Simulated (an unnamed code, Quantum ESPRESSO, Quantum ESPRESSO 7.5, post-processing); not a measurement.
# vacuum gap of 4.0 Å between two K(100) faces: ballistic transmission

How well does the junction conduct in the ballistic limit? It is: vacuum gap of 4.0 Å between two K(100) faces.

Calculated with Quantum ESPRESSO 7.5; plane-wave DFT, PBE, GBRV ultrasoft pseudopotentials (cross-check by the unnamed code with PAW datasets).

Report form: the programs' logs are mostly left out.

### 1. The structure

The cell holds 12 atoms: 12 K. Cell: a = 5.280 Å, b = 5.280 Å, c = 33.040 Å, α = 90.0°, β = 90.0°, γ = 90.0°. It derives from K. Regions: left lead, 6 atoms (6 K); right lead, 6 atoms (6 K). The structure is stacked along c, and the current runs across the ab planes.

### 2. Ground state

One periodic cell holds a stretch of lead, the junction and more lead; the atoms stay as built.

The input, scf.in:

```
&control
  prefix = 'scf'
  outdir = './out'
  pseudo_dir = './pseudo'
  calculation = 'scf'
  tprnfor = .true.
/
&system
  ibrav = 0
  nat = 12
  ntyp = 1
  ecutwfc = 40
  ecutrho = 200
  occupations = 'smearing'
  smearing = 'mv'
  degauss = 0.01
/
&electrons
  conv_thr = 1e-07
  mixing_beta = 0.25
  electron_maxstep = 120
  mixing_mode = 'local-TF'
/
ATOMIC_SPECIES
  K   39.0983  k_pbe_v1.4.uspp.F.UPF
CELL_PARAMETERS angstrom
  5.28000000000000 0.00000000000000 0.00000000000000
  0.00000000000000 5.28000000000000 0.00000000000000
  0.00000000000000 0.00000000000000 33.04000000000000
ATOMIC_POSITIONS crystal
  K   0.000000000000 0.000000000000 0.000000000000
  K   0.500000000000 0.500000000000 0.079903147700
  K   0.000000000000 0.000000000000 0.159806295400
  K   0.500000000000 0.500000000000 0.239709443099
  K   0.000000000000 0.000000000000 0.319612590799
  K   0.500000000000 0.500000000000 0.399515738499
  K   0.000000000000 0.000000000000 0.520581113801
  K   0.500000000000 0.500000000000 0.600484261501
  K   0.000000000000 0.000000000000 0.680387409201
  K   0.500000000000 0.500000000000 0.760290556901
  K   0.000000000000 0.000000000000 0.840193704600
  K   0.500000000000 0.500000000000 0.920096852300
K_POINTS automatic
  5 5 1 0 0 0
```

Run with:

```
$ OMP_NUM_THREADS=1 mpirun -n 2 pw.x -nk 2 -in scf.in > scf.out
```

Numbers from this step:

| Item | Value |
| --- | --- |
| free energy | -9304.2086 eV |
| Fermi energy | 1.706 eV |

The run needed 21 iterations to bring the estimated error under 1e-07 Ry; the largest force on any atom, held or free, is 0.14 eV/Å.

### 3. The open system

prefixt takes both regions from one run: the lead from 0 to bdl, the scattering region from bdl to bds (units of alat). ikind = 1 puts the same lead on both sides. The program's T_tot counts both spins in a run without spin; the tables below give T per spin.

The input, cond.in:

```
&inputcond
  outdir = './out'
  prefixt = 'scf'
  tran_file = 'cond.dat'
  bdl = 1.0000000000
  bds = 6.2575757576
  ikind = 1
  ewind = 4.0
  epsproj = 1e-05
  nz1 = 7
  energy0 = 0.4
  denergy = -0.4
/
21
  0.00000000 0.00000000 0.01000000
  0.00000000 0.10000000 0.04000000
  0.00000000 0.20000000 0.04000000
  0.00000000 0.30000000 0.04000000
  0.00000000 0.40000000 0.04000000
  0.00000000 0.50000000 0.02000000
  0.10000000 0.10000000 0.04000000
  0.10000000 0.20000000 0.08000000
  0.10000000 0.30000000 0.08000000
  0.10000000 0.40000000 0.08000000
  0.10000000 0.50000000 0.04000000
  0.20000000 0.20000000 0.04000000
  0.20000000 0.30000000 0.08000000
  0.20000000 0.40000000 0.08000000
  0.20000000 0.50000000 0.04000000
  0.30000000 0.30000000 0.04000000
  0.30000000 0.40000000 0.08000000
  0.30000000 0.50000000 0.04000000
  0.40000000 0.40000000 0.04000000
  0.40000000 0.50000000 0.04000000
  0.50000000 0.50000000 0.01000000
3
```

Run with:

```
$ OMP_NUM_THREADS=1 mpirun -n 2 pwcond.x -in cond.in > cond.out
```

This step gave:

* lead channels at the Fermi level, one spin: 1.210
* transmission at the Fermi level, one spin: 0.9617
* conductance: 0.9617 G₀

Per spin; mean over the k mesh across the current. Table of open channels, zone mean by energy, zero at the Fermi level:

| energy (eV) | open channels, zone mean |
| --- | --- |
| -0.400 | 1.01 |
| 0.000 | 1.21 |
| 0.400 | 1.43 |

Per spin; mean over the k mesh across the current. Transmission, zone mean against energy, zero at the Fermi level:

| energy (eV) | transmission, zone mean |
| --- | --- |
| -0.400 | 0.736 |
| 0.000 | 0.962 |
| 0.400 | 1.17 |

At 0.000 eV; k in fractions of b1, b2. Transmission by k point:

| k1 | k2 | weight | t | channels |
| --- | --- | --- | --- | --- |
| 0 | 0 | 0.01 | 0.9933 | 1 |
| 0 | 0.1 | 0.04 | 0.9927 | 1 |
| 0 | 0.2 | 0.04 | 0.9894 | 1 |
| 0 | 0.3 | 0.04 | 0.9762 | 1 |
| 0 | 0.4 | 0.04 | 1.3 | 2 |
| 0 | 0.5 | 0.02 | 1.545 | 2 |
| 0.1 | 0.1 | 0.04 | 0.9919 | 1 |
| 0.1 | 0.2 | 0.08 | 0.9876 | 1 |
| 0.1 | 0.3 | 0.08 | 0.9719 | 1 |
| 0.1 | 0.4 | 0.08 | 1.226 | 2 |
| 0.1 | 0.5 | 0.04 | 1.479 | 2 |
| 0.2 | 0.2 | 0.04 | 0.9796 | 1 |
| 0.2 | 0.3 | 0.08 | 0.9552 | 1 |
| 0.2 | 0.4 | 0.08 | 0.89 | 1 |
| 0.2 | 0.5 | 0.04 | 1.279 | 2 |
| 0.3 | 0.3 | 0.04 | 0.9147 | 1 |
| 0.3 | 0.4 | 0.08 | 0.7732 | 1 |
| 0.3 | 0.5 | 0.04 | 0.952 | 2 |
| 0.4 | 0.4 | 0.04 | 0.5587 | 1 |
| 0.4 | 0.5 | 0.04 | 0 | 0 |
| 0.5 | 0.5 | 0.01 | 0 | 0 |

At no point does T exceed the number of channels.

### 4. Transmission with pwcond.x, with epsproj = 0.001

How much does a setting matter? One run is repeated with a change.

cond.w.in, as its differences from the input of step 3:

```diff
@@ -3,3 +3,3 @@
   prefixt = 'scf'
-  tran_file = 'cond.dat'
+  tran_file = 'cond.w.dat'
   bdl = 1.0000000000
@@ -8,3 +8,3 @@
   ewind = 4.0
-  epsproj = 1e-05
+  epsproj = 0.001
   nz1 = 7
```

Run with:

```
$ OMP_NUM_THREADS=1 mpirun -n 2 pwcond.x -in cond.w.in > cond.w.out
```

The changed values were drawn from a wide range, not chosen for quality; the comparison shows what they did here together.

Beside the run it was changed from:

| quantity | this run | unchanged run | difference |
| --- | --- | --- | --- |
| transmission at the Fermi level, one spin | 0.9611 | 0.9617 | -6.6e-4 |
| lead channels at the Fermi level, one spin | 1.210 | 1.210 | 0 |

Over all energies T moves by up to 0.0014, at -0.4 eV.

The physical values in this table move by up to 0.069 %.

### 5. Cross-check with the unnamed code

A second code with its own PAW datasets, on the same atoms.

Level of this step: plane-wave DFT, PBE, unnamed-code PAW (unnamed code).

The input, input.yaml:

```yaml
crystal:
  lattice:
    - [5.28, 0.0, 0.0]
    - [0.0, 5.28, 0.0]
    - [0.0, 0.0, 33.04]
  atoms:
    - { symbol: K, position: [0.0, 0.0, 0.0] }
    - { symbol: K, position: [0.5, 0.5, 0.0799031477] }
    - { symbol: K, position: [0.0, 0.0, 0.1598062954] }
    - { symbol: K, position: [0.5, 0.5, 0.2397094431] }
    - { symbol: K, position: [0.0, 0.0, 0.3196125908] }
    - { symbol: K, position: [0.5, 0.5, 0.3995157385] }
    - { symbol: K, position: [0.0, 0.0, 0.5205811138] }
    - { symbol: K, position: [0.5, 0.5, 0.6004842615] }
    - { symbol: K, position: [0.0, 0.0, 0.6803874092] }
    - { symbol: K, position: [0.5, 0.5, 0.7602905569] }
    - { symbol: K, position: [0.0, 0.0, 0.8401937046] }
    - { symbol: K, position: [0.5, 0.5, 0.9200968523] }
kpoints:
  mp_grid: { grid: [5, 5, 1] }
hamiltonian:
  xc: pbe
scf:
  occupations: { method: fermi_dirac, width: 0.1 }
  convergence: { dr2_threshold: 1.0e-08 }
output:
  transmission: { leads: [[0, 2]], e_range: [-0.4, 0.4], de: 0.4, kmesh: [10, 10] }
  write_potential: true
  write_density: true
  volumetric_format: npy
```

Run with:

```
$ dft run input.yaml --threads 2 --pin off --max-ram 4096MiB --backend cpu --events-out ev --progress --plain --runs-dir out
```

Elapsed: 6.2 min, on 2 threads; peak memory 1 GiB; 12 min of CPU time.

Numbers from this step:

```
free energy                                  : -18453.4239 eV
energy at zero smearing                      : -18453.2631 eV
smearing term TS                             : 0.3217 eV
Fermi energy                                 : 1.632 eV
symmetry operations                          : 16
transmission at the Fermi level, one spin    : 0.9354
lead channels at the Fermi level, one spin   : 1.21
step of the lead's Hamiltonian over a period : 4.9 meV
```

Per spin; mean over the k mesh across the current. The transmission, zone mean by energy, zero at the Fermi level:

| energy (eV) | transmission, zone mean |
| --- | --- |
| -0.400 | 0.709 |
| 0.000 | 0.935 |
| 0.400 | 1.17 |

Per spin; mean over the k mesh across the current. Table of open channels, zone mean by energy, zero at the Fermi level:

| energy (eV) | open channels, zone mean |
| --- | --- |
| -0.400 | 0.97 |
| 0.000 | 1.21 |
| 0.400 | 1.45 |

The unnamed code finds T = 0.935 against pwcond's 0.962.

### 6. All levels side by side

All levels:

| step | T at the Fermi level (per spin) | conductance (G0) | r.m.s. T(E) from the first | CPU time of the step (s) | peak memory (GiB) |
| --- | --- | --- | --- | --- | --- |
| unnamed code | 0.9354 | - | 0 | 693.3 | 1.013 |
| pwcond | 0.9617 | 0.9617 | 0.02174 | - | - |
| pwcond, changed setting | 0.9611 | 0.9611 | 0.02103 | - | - |

Per spin; mean over the k mesh across the current. Transmission, zone mean against energy, zero at the Fermi level:

| energy (eV) | unnamed code | pwcond | pwcond, changed setting |
| --- | --- | --- | --- |
| -0.400 | 0.709 | 0.736 | 0.734 |
| 0.000 | 0.935 | 0.962 | 0.961 |
| 0.400 | 1.17 | 1.17 | 1.16 |

### 7. The arithmetic

The Landauer sum over the mesh, Σ w T = 0.0800 × 1.23 + 0.0800 × 0.988 + 0.0800 × 0.972 + … = 0.9617.

G = 0.962 × 77.48 µS = 74.5 µS a cell. Times the area of 27.878 Å², the resistance-area product is A/G = 3.74 fΩ m², the leads' contact resistance included.

Free electrons at 1 an atom (2 atoms in 147.2 Å³) have k_F = 0.738 1/Å and offer A k_F²/4π = 1.21 channels per spin; the lead has 1.21 on this mesh.

### 8. Outcome

* conductance from T at the Fermi level, a cell (G₀ = 2e²/h): 0.962 G₀
* conductance per area: 267 S/μm²
* lead channels per spin: 1.21
* the same conductance by the unnamed code: 0.935 G₀

The junction conducts 0.962 G₀ a cell at the Fermi level (PBE, GBRV ultrasoft). At the Fermi level the junction passes 79 % of what the leads offer. At the Fermi level pwcond and the unnamed code differ by 2.8 %, a close match. The mean rests on 21 distinct points, the heaviest weighing 0.08, and the mesh was not tested, so even the second digit is unsure. Over -0.4 to 0.4 eV, T lies between 0.74 and 1.2 per spin. The geometry is as built, not relaxed, and the leads are short. Semilocal functionals lack the image potential in a vacuum gap.

[Logs are printed without paths, hosts, clocks, repeated set-up lines and the standing remarks that a program may print on its own settings, such as how far it seeks lower states.]

[Hosts, paths, dates, database ids (printed as entryN), source tags and the programs' standing remarks are cut or masked in the printed files.]

[Maps of the electrostatic potential energy from the unnamed code leave out the sawtooth potential of an applied field or a dipole correction, so their vacuum need not be flat; planar profiles and work functions include it.]
